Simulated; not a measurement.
# AlGaAs2 (zincblende [001] superlattice): band gap by G0W0 on PBEsol

Wanted: the gap of AlGaAs2 (zincblende [001] superlattice) with a many-body correction, and the time that it takes.

Program: an electronic-structure code. Level of theory: PBEsol, then G0W0 on it, plane waves, PAW. Results are calculated unless marked as measured.

Report form: the programs' logs are mostly left out.

### 1. Set-up

The cell holds 16 atoms: 4 Ga, 8 As and 4 Al. Cell: a = 4.000 Å, b = 4.000 Å, c = 22.629 Å, α = 90.0°, β = 90.0°, γ = 90.0°. It derives from GaAs. Regions: GaAs, 8 atoms (4 Ga and 4 As); AlAs, 8 atoms (4 Al and 4 As). The structure's axis is c.

The start is a generated structure, not a measured one. The default PAW set here is soft_1. Its files were made with PBE; for other functionals the partial waves and projectors stay those of PBE.

### 2. Relaxation

The structure is relaxed first.

This step: DFT, PBEsol, plane waves, PAW.

input.yaml

```yaml
crystal:
  lattice:
    - [4.0002798379, 0.0, 0.0]
    - [0.0, 4.0002798379, 0.0]
    - [0.0, 0.0, 22.6290089107]
  atoms:
    - { symbol: Ga, position: [0.0, 0.0, 0.0312892196] }
    - { symbol: As, position: [0.5, 0.0, 0.0937107804] }
    - { symbol: Ga, position: [0.5, 0.5, 0.1561323413] }
    - { symbol: As, position: [0.0, 0.5, 0.2185539021] }
    - { symbol: Ga, position: [0.0, 0.0, 0.280975463] }
    - { symbol: As, position: [0.5, 0.0, 0.3433970239] }
    - { symbol: Ga, position: [0.5, 0.5, 0.4058185847] }
    - { symbol: As, position: [0.0, 0.5, 0.4682401456] }
    - { symbol: Al, position: [0.0, 0.0, 0.5306617064] }
    - { symbol: As, position: [0.5, 0.0, 0.5932401456] }
    - { symbol: Al, position: [0.5, 0.5, 0.6558185847] }
    - { symbol: As, position: [0.0, 0.5, 0.7183970239] }
    - { symbol: Al, position: [0.0, 0.0, 0.780975463] }
    - { symbol: As, position: [0.5, 0.0, 0.8435539021] }
    - { symbol: Al, position: [0.5, 0.5, 0.9061323413] }
    - { symbol: As, position: [0.0, 0.5, 0.9687107804] }
kpoints:
  mp_grid: { grid: [6, 6, 2] }
hamiltonian:
  xc: pbesol
  pseudopotentials: { kind: paw, paw: { folder: "./paw" } }
scf:
  occupations: { method: fermi_dirac, width: 0.02 }
relax:
  f_tol: 0.015
  max_steps: 100
  cell: {}
output:
  write_density: true
  write_potential: true
  elf: true
  volumetric_format: npy
```

Run with:

```
$ dft run input.yaml --threads 3 --pin off --max-ram 92160MiB --backend cuda --events-out ev --progress --plain --runs-dir out --devices 1 --max-vram 13GiB
```

Run time: 33 s. Hardware: 1 × NVIDIA H100 80GB HBM3 (shared by 6 runs) with 3 threads of AMD EPYC 7R13 (Zen 3), shared host; peak memory 1.1 GiB.

Step by step:

| step | energy less that of the first step (eV) | largest force component (eV/Å) | pressure (GPa) | volume (Å³) |
| --- | --- | --- | --- | --- |
| 1 | 0.0000 | 0.0325 | 0.39 | 362.11 |
| 2 | -0.0028 | 0.0056 | 0.02 | 363.92 |
| 3 | -0.0029 | 0.0004 | 0.00 | 364.06 |
| 4* | -0.0031 | 0.0004 | 0.00 | 364.06 |

Relaxation steps marked * repeat the geometry before them on a plane-wave basis chosen anew for their cell, so energy and pressure can jump there.

The run keeps the 4 symmetry operations that it works with, so distortions that break them were not tested.

| cell as run | before | after | change |
| --- | --- | --- | --- |
| a (Å) | 4.000 | 4.012 | +0.3 % |
| b (Å) | 4.000 | 4.012 | +0.3 % |
| c (Å) | 22.629 | 22.617 | -0.1 % |
| volume (Å³/atom) | 22.63 | 22.75 | +0.5 % |

The program's warnings for this run: band table not solved further; pseudo functional mismatch.

### 3. The PBEsol band structure

Levels along a band path and on the mesh show where this functional puts the band edges.

input.yaml

```yaml
crystal:
  lattice:
    - [4.0120568347, 0.0, 0.0]
    - [0.0, 4.0120657245, 0.0]
    - [0.0, 0.0, 22.6169602797]
  atoms:
    - { symbol: Ga, position: [0.0, 0.0, 0.0315181048] }
    - { symbol: As, position: [0.5, 0.0, 0.0938475488] }
    - { symbol: Ga, position: [0.5, 0.5, 0.1561486765] }
    - { symbol: As, position: [0.0, 0.5, 0.2184741997] }
    - { symbol: Ga, position: [0.0, 0.0, 0.2807996335] }
    - { symbol: As, position: [0.5, 0.0, 0.3431016581] }
    - { symbol: Ga, position: [0.5, 0.5, 0.4054318278] }
    - { symbol: As, position: [0.0, 0.5, 0.4679745625] }
    - { symbol: Al, position: [0.0, 0.0, 0.530448847] }
    - { symbol: As, position: [0.5, 0.0, 0.5931129802] }
    - { symbol: Al, position: [0.5, 0.5, 0.6557939602] }
    - { symbol: As, position: [0.0, 0.5, 0.718476722] }
    - { symbol: Al, position: [0.0, 0.0, 0.7811591182] }
    - { symbol: As, position: [0.5, 0.0, 0.8438399161] }
    - { symbol: Al, position: [0.5, 0.5, 0.906503132] }
    - { symbol: As, position: [0.0, 0.5, 0.9689765207] }
kpoints:
  mp_grid: { grid: [6, 6, 2] }
  band_path:
    path:
      - [[0.0, 0.0, 0.0], [0.5, 0.0, 0.0], [0.5, 0.5, 0.0], [0.0, 0.5, 0.0], [0.0, 0.0, 0.0], [0.0, 0.0, 0.5], [0.5, 0.0, 0.5], [0.5, 0.5, 0.5], [0.0, 0.5, 0.5], [0.0, 0.0, 0.5]]
      - [[0.5, 0.0, 0.0], [0.5, 0.0, 0.5]]
      - [[0.0, 0.5, 0.0], [0.0, 0.5, 0.5]]
      - [[0.5, 0.5, 0.0], [0.5, 0.5, 0.5]]
    npoints: 10
hamiltonian:
  xc: pbesol
  pseudopotentials: { kind: paw, paw: { folder: "./paw" } }
scf:
  occupations: { method: fermi_dirac, width: 0.02 }
  n_extra_bands: 9
output:
  eigenvalues: true
  forces: true
  stress: true
  write_density: true
  write_potential: true
  elf: true
  volumetric_format: npy
```

The job ended after 22 s (1 × NVIDIA H100 80GB HBM3 (shared by 6 runs) with 3 threads; peak memory 1.3 GiB; 21 s of CPU time).

Numbers from this step:

* pressure: -1.94e-4 GPa
* filled bands: 92
* gap: 1.021 eV
* valence top at: Γ
* conduction bottom at: Γ
* least direct gap: 1.021 eV

Over mesh and path the gap is 1.021 eV, direct, at k = Γ. The program's warnings for this run: pseudo functional mismatch; structure snapped to symmetry.

Electronic bands along the path, in eV, zero at the top of the highest nominally filled band:

| point | band 89 | band 90 | band 91 | band 92 | band 93 | band 94 | band 95 | band 96 |
| --- | --- | --- | --- | --- | --- | --- | --- | --- |
| Γ | -0.62 | -0.03 | 0.00 | 0.00 | 1.02 | 1.21 | 1.46 | 1.59 |
| halfway | -0.62 | -0.61 | -0.59 | -0.23 | 1.76 | 1.80 | 1.97 | 2.21 |
| X | -1.01 | -1.00 | -1.00 | -0.99 | 1.35 | 1.38 | 2.36 | 2.37 |
| halfway | -1.86 | -1.86 | -1.77 | -1.77 | 2.19 | 2.20 | 2.26 | 2.27 |
| S | -2.46 | -2.46 | -2.45 | -2.45 | 1.25 | 1.28 | 1.84 | 1.84 |
| halfway | -1.86 | -1.86 | -1.77 | -1.77 | 2.19 | 2.20 | 2.26 | 2.27 |
| Y | -1.01 | -1.00 | -1.00 | -0.99 | 1.35 | 1.38 | 2.36 | 2.37 |
| halfway | -0.62 | -0.61 | -0.59 | -0.23 | 1.76 | 1.80 | 1.97 | 2.21 |
| Γ | -0.62 | -0.03 | 0.00 | 0.00 | 1.02 | 1.21 | 1.46 | 1.59 |
| halfway | -0.45 | -0.23 | -0.03 | -0.03 | 1.16 | 1.25 | 1.47 | 1.63 |
| Z | -0.35 | -0.35 | -0.07 | -0.07 | 1.18 | 1.42 | 1.50 | 1.74 |
| halfway | -0.82 | -0.79 | -0.46 | -0.26 | 1.85 | 1.95 | 1.98 | 2.10 |
| U | -1.04 | -1.03 | -1.00 | -0.99 | 1.53 | 1.57 | 1.98 | 1.99 |
| halfway | -1.80 | -1.79 | -1.76 | -1.75 | 2.19 | 2.20 | 2.43 | 2.46 |
| R | -2.60 | -2.58 | -2.58 | -2.56 | 1.41 | 1.47 | 1.74 | 1.77 |
| halfway | -1.80 | -1.79 | -1.76 | -1.75 | 2.19 | 2.20 | 2.43 | 2.46 |
| T | -1.04 | -1.03 | -1.00 | -0.99 | 1.53 | 1.57 | 1.98 | 1.99 |
| halfway | -0.82 | -0.79 | -0.46 | -0.26 | 1.85 | 1.95 | 1.98 | 2.10 |
| Z | -0.35 | -0.35 | -0.07 | -0.07 | 1.18 | 1.42 | 1.50 | 1.74 |
| jump to X | -1.01 | -1.00 | -1.00 | -0.99 | 1.35 | 1.38 | 2.36 | 2.37 |
| halfway | -1.05 | -1.03 | -1.00 | -0.99 | 1.42 | 1.46 | 2.15 | 2.15 |
| U | -1.04 | -1.03 | -1.00 | -0.99 | 1.53 | 1.57 | 1.98 | 1.99 |
| jump to Y | -1.01 | -1.00 | -1.00 | -0.99 | 1.35 | 1.38 | 2.36 | 2.37 |
| halfway | -1.05 | -1.03 | -1.00 | -0.99 | 1.42 | 1.46 | 2.15 | 2.15 |
| T | -1.04 | -1.03 | -1.00 | -0.99 | 1.53 | 1.57 | 1.98 | 1.99 |
| jump to S | -2.46 | -2.46 | -2.45 | -2.45 | 1.25 | 1.28 | 1.84 | 1.84 |

ELF in the ca plane at fractional y = 0.000, with atoms of Ga and As and Al within 0.2 Å of it. It is the smooth field of the valence electrons, not physical close to the nuclei.

Values, 6 rows by 16 columns, each cell a mean:
```
0.04 0.11 0.22 0.14 0.41 0.14 0.03 0.23 0.17 0.54 0.42 0.07 0.06 0.27 0.20 0.64
0.20 0.05 0.20 0.49 0.67 0.47 0.08 0.09 0.38 0.84 0.63 0.34 0.05 0.15 0.61 0.79
0.40 0.03 0.09 0.58 0.25 0.53 0.19 0.02 0.31 0.58 0.25 0.56 0.08 0.05 0.53 0.38
0.36 0.03 0.12 0.60 0.38 0.54 0.16 0.03 0.34 0.65 0.37 0.52 0.07 0.07 0.56 0.50
0.14 0.06 0.23 0.38 0.66 0.38 0.05 0.13 0.34 0.84 0.64 0.25 0.05 0.19 0.54 0.82
0.02 0.12 0.20 0.11 0.31 0.08 0.03 0.25 0.19 0.38 0.31 0.04 0.07 0.28 0.17 0.48
```
Columns run along c (16.0 Å, from fractional 0.15 to 0.85 of the cell), rows up along a (4.0 Å). Atoms in or near the plane, at fractional coordinates: Ga at (0.28, 0.00), As at (0.34, 0.50), Al at (0.53, 0.00), As at (0.59, 0.50), Al at (0.78, 0.00), As at (0.84, 0.50).

Electrostatic potential energy in the ca plane at fractional y = 0.000, with atoms of Ga and As and Al within 0.2 Å of it. With pseudopotentials it is smooth inside the atoms' cores, unlike the true potential.

Ten even steps from '0' (-9 eV) to '9' (33 eV), each cell a mean:
```
39961344444444315994134444444420252024444444
13322334444444421331234444444431000133444444
32222112344444432222211344444443212211234444
44320010244444444331010034444444333001013444
44310672034444444430286014444444442048402444
44311893034444444430398113444444442069602444
44320340134444444430143024444444442024103444
33321001344444443332000134444443333100024444
21112333444444431111233444444432000233344444
26741344444444313772234444444430020024444444
49971344444444317995134444444420394024444444
```
Columns run along c (16.0 Å, from fractional 0.00 to 0.71 of the cell; values clipped at the 3rd and 97th percentile), rows up along a (4.0 Å). Atoms in or near the plane, at fractional coordinates: Ga at (0.03, 0.00), As at (0.09, 0.50), Ga at (0.28, 0.00), As at (0.34, 0.50), Al at (0.53, 0.00), As at (0.59, 0.50).

### 4. One-shot GW

G0W0 replaces the xc potential by a self-energy built once from the orbitals of the start. Levels are corrected in the window of bands that the input names, at points of the mesh.

This step: G0W0 on PBEsol, plane waves, PAW.

input.yaml, the sections that differ from step 3:

```yaml
kpoints:
  mp_grid: { grid: [4, 4, 2] }
scf:
  occupations: { method: fixed }
gw:
  n_empty_bands: 1086
  ecut_chi: 120.0
  qp_bands: [v4, c4]
  qp_kpoints: band_edges
  screening: { model: contour_deformation }
# crystal, hamiltonian: as in step 3
# output: removed
```

It took 3.3 min on 1 × NVIDIA H100 80GB HBM3 (shared by 6 runs) with 3 threads; peak memory 5.2 GiB; 4.4 min of CPU time.

Numbers from this step:

| Item | Value |
| --- | --- |
| bands summed | 1178 |
| RPA ε∞ on this mesh (eigenvalues) | 12.91, 17.34, 17.34 |
| plane waves in the screening matrix | 1069 |
| q-points in the mesh | 32 |
| G0W0 gap over the corrected points | 1.751 eV |
| k of the valence top | 0, 0, 0 |
| k of the conduction bottom | 0, 0, -0.5 |
| starting gap on the mesh | 1.011 eV |
| Z at the valence top | 0.7726 |
| Z at the conduction bottom | 0.7828 |
| least direct G0W0 gap over the corrected points | 1.816 eV |

Over 8 of 12 irreducible mesh points the G0W0 gap is 1.751 eV, from k = Γ to k = (0.000, 0.000, -0.500). The PBEsol gap of this run on the mesh is 1.011 eV. Other states bound it: the two that bound the G0W0 gap lie 1.191 eV apart in PBEsol, so state for state the correction is 1.751 − 1.191 = +0.560 eV, while gap against gap it is 1.751 − 1.011 = +0.740 eV. The start of this run differs from the step before in mesh (6×6×2 and 4×4×2). The program's warnings for this run: pseudo functional mismatch; structure snapped to symmetry.

Labels follow the order of the start: v1 is the top filled band, c1 the lowest empty one; levels that stay degenerate share a row, the window can cut a multiplet, doubted levels are not marked in this list, bands outside the window were not corrected, and the list may be a part of the corrected levels. The levels before and after the correction (eV, zero at the valence-band top of each column):

|  | conduction bottom | valence top |
| --- | --- | --- |
| Kohn-Sham | 1.01 | 0.00 |
| G0W0 | 1.75 | 0.00 |

|  | level | occupation | energy (eV) |
| --- | --- | --- | --- |
| Kohn-Sham | Γ v3 | 2 | -0.033 |
| Kohn-Sham | Γ v2-v1 | 2 | 0.000 |
| Kohn-Sham | Γ c1 | 0 | 1.011 |
| Kohn-Sham | Γ c2 | 0 | 1.188 |
| Kohn-Sham | Γ c3 | 0 | 1.452 |
| Kohn-Sham | (0 0 -0.5) v3 | 2 | -0.358 |
| Kohn-Sham | (0 0 -0.5) v2-v1 | 2 | -0.070 |
| Kohn-Sham | (0 0 -0.5) c1 | 0 | 1.158 |
| Kohn-Sham | (0 0 -0.5) c2 | 0 | 1.412 |
| Kohn-Sham | (0 0 -0.5) c3 | 0 | 1.492 |
| G0W0 | Γ v3 | 2 | 0.000 |
| G0W0 | Γ v2-v1 | 2 | -0.007 |
| G0W0 | Γ c1 | 0 | 1.863 |
| G0W0 | Γ c2 | 0 | 1.816 |
| G0W0 | Γ c3 | 0 | 2.055 |
| G0W0 | (0 0 -0.5) v3 | 2 | -0.402 |
| G0W0 | (0 0 -0.5) v2-v1 | 2 | -0.068 |
| G0W0 | (0 0 -0.5) c1 | 0 | 1.751 |
| G0W0 | (0 0 -0.5) c2 | 0 | 2.108 |
| G0W0 | (0 0 -0.5) c3 | 0 | 2.121 |

The parts of the quasiparticle energy for the two states that bound the G0W0 gap, in eV on the run's own scale (QP = start + Σx + Σc − Vxc, with Σc at the quasiparticle energy):

| edge | k | band | start | Σx | Σc | Vxc | Z | QP |
| --- | --- | --- | --- | --- | --- | --- | --- | --- |
| valence top | Γ | 90 | 6.869 | −15.792 | 0.626 | −14.717 | 0.773 | 6.420 |
| conduction bottom | (0.000, 0.000, -0.500) | 93 | 8.060 | −5.778 | −3.763 | −9.652 | 0.783 | 8.172 |

### 5. Spin-orbit coupling in PBEsol

This run has two-component orbitals with spin-orbit coupling.

This step: DFT, PBEsol with spin-orbit coupling, plane waves, PAW.

Edit input.yaml of step 4 so:

```diff
@@ -23,13 +23,26 @@
 kpoints:
-  mp_grid: { grid: [4, 4, 2] }
+  mp_grid: { grid: [6, 6, 2] }
+  band_path:
+    path:
+      - [0.0, 0.0, 0.0]
+      - [0.5, 0.0, 0.0]
+      - [0.5, 0.5, 0.0]
+      - [0.0, 0.5, 0.0]
+      - [0.0, 0.0, 0.5]
+      - [0.5, 0.0, 0.5]
+      - [0.5, 0.5, 0.5]
+      - [0.0, 0.5, 0.5]
+    npoints: 1
 hamiltonian:
   xc: pbesol
-  pseudopotentials: { kind: paw, paw: { folder: "./paw" } }
+  pseudopotentials: { kind: paw_fr, paw: { folder: "./paw" } }
 scf:
-  occupations: { method: fixed }
-gw:
-  n_empty_bands: 1086
-  ecut_chi: 120.0
-  qp_bands: [v4, c4]
-  qp_kpoints: band_edges
-  screening: { model: contour_deformation }
+  occupations: { method: fermi_dirac, width: 0.02 }
+  n_extra_bands: 18
+magnetization:
+  noncollinear: true
+  spin_orbit: true
+output:
+  eigenvalues: true
+  forces: true
+  stress: true
```

Wall time 32 s (1 × NVIDIA H100 80GB HBM3 (shared by 6 runs) with 3 threads); peak memory 1.5 GiB; 29 s of CPU time.

Numbers from this step:

- pressure: -0.005388 GPa
- gap: 0.9182 eV
- valence top at: Γ
- conduction bottom at: Γ
- least direct gap: 0.9182 eV

Over mesh and listed points the gap is 0.918 eV, direct, at k = Γ. PBEsol+SOC against PBEsol: 0.918 − 1.021 = −0.103 eV, with the same mesh, set of files (read in its fully relativistic form for the spin-orbit run) and cutoff, and both edges at the same k points. The spin-orbit run sees mesh and listed points alone, so its gap is an upper bound: the coupling can move an edge off these points, the more so as this crystal has no centre of inversion, and the change over the zone, its sign included where it is small, is not known. The program's warnings for this run: pseudo functional mismatch; structure snapped to symmetry.

### 6. The runs together

Each gap is the least one over the points named; times are wall times on shared hosts, not benchmarks. A G0W0 time includes the run's own self-consistent start. Runs with listed points see these and the mesh alone, so an edge that moves elsewhere is missed. Rows marked * are further runs, not shown as steps, whose inputs differ from the G0W0 step on the same start in the columns given; solver thresholds can differ too.

| level | mesh | files, cutoff | bands summed, screening | points | gap (eV) | valence top | conduction bottom | least direct gap (eV) | time |
| --- | --- | --- | --- | --- | --- | --- | --- | --- | --- |
| PBEsol | 6×6×2 | soft_1 PAW, 420 eV | - | mesh and path | 1.021 | Γ | Γ | 1.021 | 22 s |
| PBEsol+SOC | 6×6×2 | soft_1 PAW, 420 eV | - | mesh and listed points | 0.918 | Γ | Γ | 0.918 | 32 s |
| G0W0@PBEsol* | 4×4×2 | soft_1 PAW, 420 eV | 366, 48 eV | 8 of 12 irreducible mesh points | 1.457 | Γ | (0.000, 0.000, -0.500) | 1.549 | 63 s |
| G0W0@PBEsol | 4×4×2 | soft_1 PAW, 420 eV | 1178, 120 eV | 8 of 12 irreducible mesh points | 1.751 | Γ | (0.000, 0.000, -0.500) | 1.816 | 3.3 min |

### 7. What came out

- PBEsol gap over mesh and path: 1.021 eV, direct, at k = Γ
- G0W0@PBEsol gap over 8 of 12 irreducible mesh points: 1.751 eV, from k = Γ to k = (0.000, 0.000, -0.500)
- PBEsol+SOC gap over mesh and listed points: 0.918 eV
- GW settings: 4×4×2 mesh, 1086 empty bands, screening to 120 eV
- known limits: finite bands, screening cutoff and k mesh; no spin-orbit coupling in G0W0; d shells not analysed

**Reading.** Over 8 of 12 irreducible mesh points the G0W0 gap is 1.751 eV, from k = Γ to k = (0.000, 0.000, -0.500). The PBEsol gap of this run on the mesh is 1.011 eV. Other states bound it: the two that bound the G0W0 gap lie 1.191 eV apart in PBEsol, so state for state the correction is 1.751 − 1.191 = +0.560 eV, while gap against gap it is 1.751 − 1.011 = +0.740 eV. The valence state moves by 6.420 − 6.869 = −0.449 eV and the conduction state by 8.172 − 8.060 = +0.112 eV, on the run's own scale; with 366 bands the edge states move by +0.055 and +0.321 eV, so the split between the edges depends on the bands and cutoff. Both edges that PBEsol shows over mesh and path lie at k points where levels were corrected. G0W0 has the conduction bottom at another k point than that. Levels at other points were not corrected, so a lower G0W0 gap elsewhere in the zone is not ruled out. From 366 bands and 48 eV to 1178 bands and 120 eV the gap moves by 1.751 − 1.457 = +0.294 eV; bands and screening cutoff rise together, so their parts are not told apart. Two runs can't test a law of convergence, so the limit is not known. PBEsol+SOC against PBEsol: 0.918 − 1.021 = −0.103 eV, with the same mesh, set of files (read in its fully relativistic form for the spin-orbit run) and cutoff, and both edges at the same k points. The spin-orbit run sees mesh and listed points alone, so its gap is an upper bound: the coupling can move an edge off these points, the more so as this crystal has no centre of inversion, and the change over the zone, its sign included where it is small, is not known. What spin-orbit coupling does to the G0W0 levels was not computed, so no sum with the G0W0 gap is formed. For the G0W0 step: the program's warnings for this run: pseudo functional mismatch; structure snapped to symmetry. For the further run with 366 bands on the 4×4×2 mesh, the program warns: pseudo functional mismatch; structure snapped to symmetry. The G0W0 runs are scalar-relativistic. One-shot GW is known to converge slowly in bands for compounds with shallow d shells. The cell holds Ga; the filling of the d shell and its place against the gap were not analysed here. No pair of G0W0 runs that differ in the mesh alone is shown (4×4×2 is a supercell whose nearest images lie 16 Å apart), so the error from the mesh is not known here. G0W0 is shown with one set of atomic data (soft_1 PAW), so the error from the files is not known here.

[Paths, hosts, dates, memory and timing lines, banners, echoed tables and standing remarks are left out of the program output.]

[Logs are printed without paths, hosts, clocks, repeated set-up lines and the standing remarks that a program may print on its own settings, such as how far it seeks lower states.]

[Runs of the session that timed out or met a known fault of the program may be left out.]

[Cells called generated may have been cut or substituted from an entry of the Crystallography Open Database or the Materials Project.]

[Hosts, paths, dates, database ids (printed as entryN), source tags and the programs' standing remarks are cut or masked in the printed files.]

[Where an RPA ε∞ is given, it is that of the G0W0 mesh and is not shown converged in it. Names of k-points follow the symmetry that the program found, which can be lower than the space group named. Band edges on a path are those of the sampled points; other points can move an edge, and change direct to indirect where valleys lie close.]

[Hybrid gaps are those of their k-mesh and are not shown converged in it.]
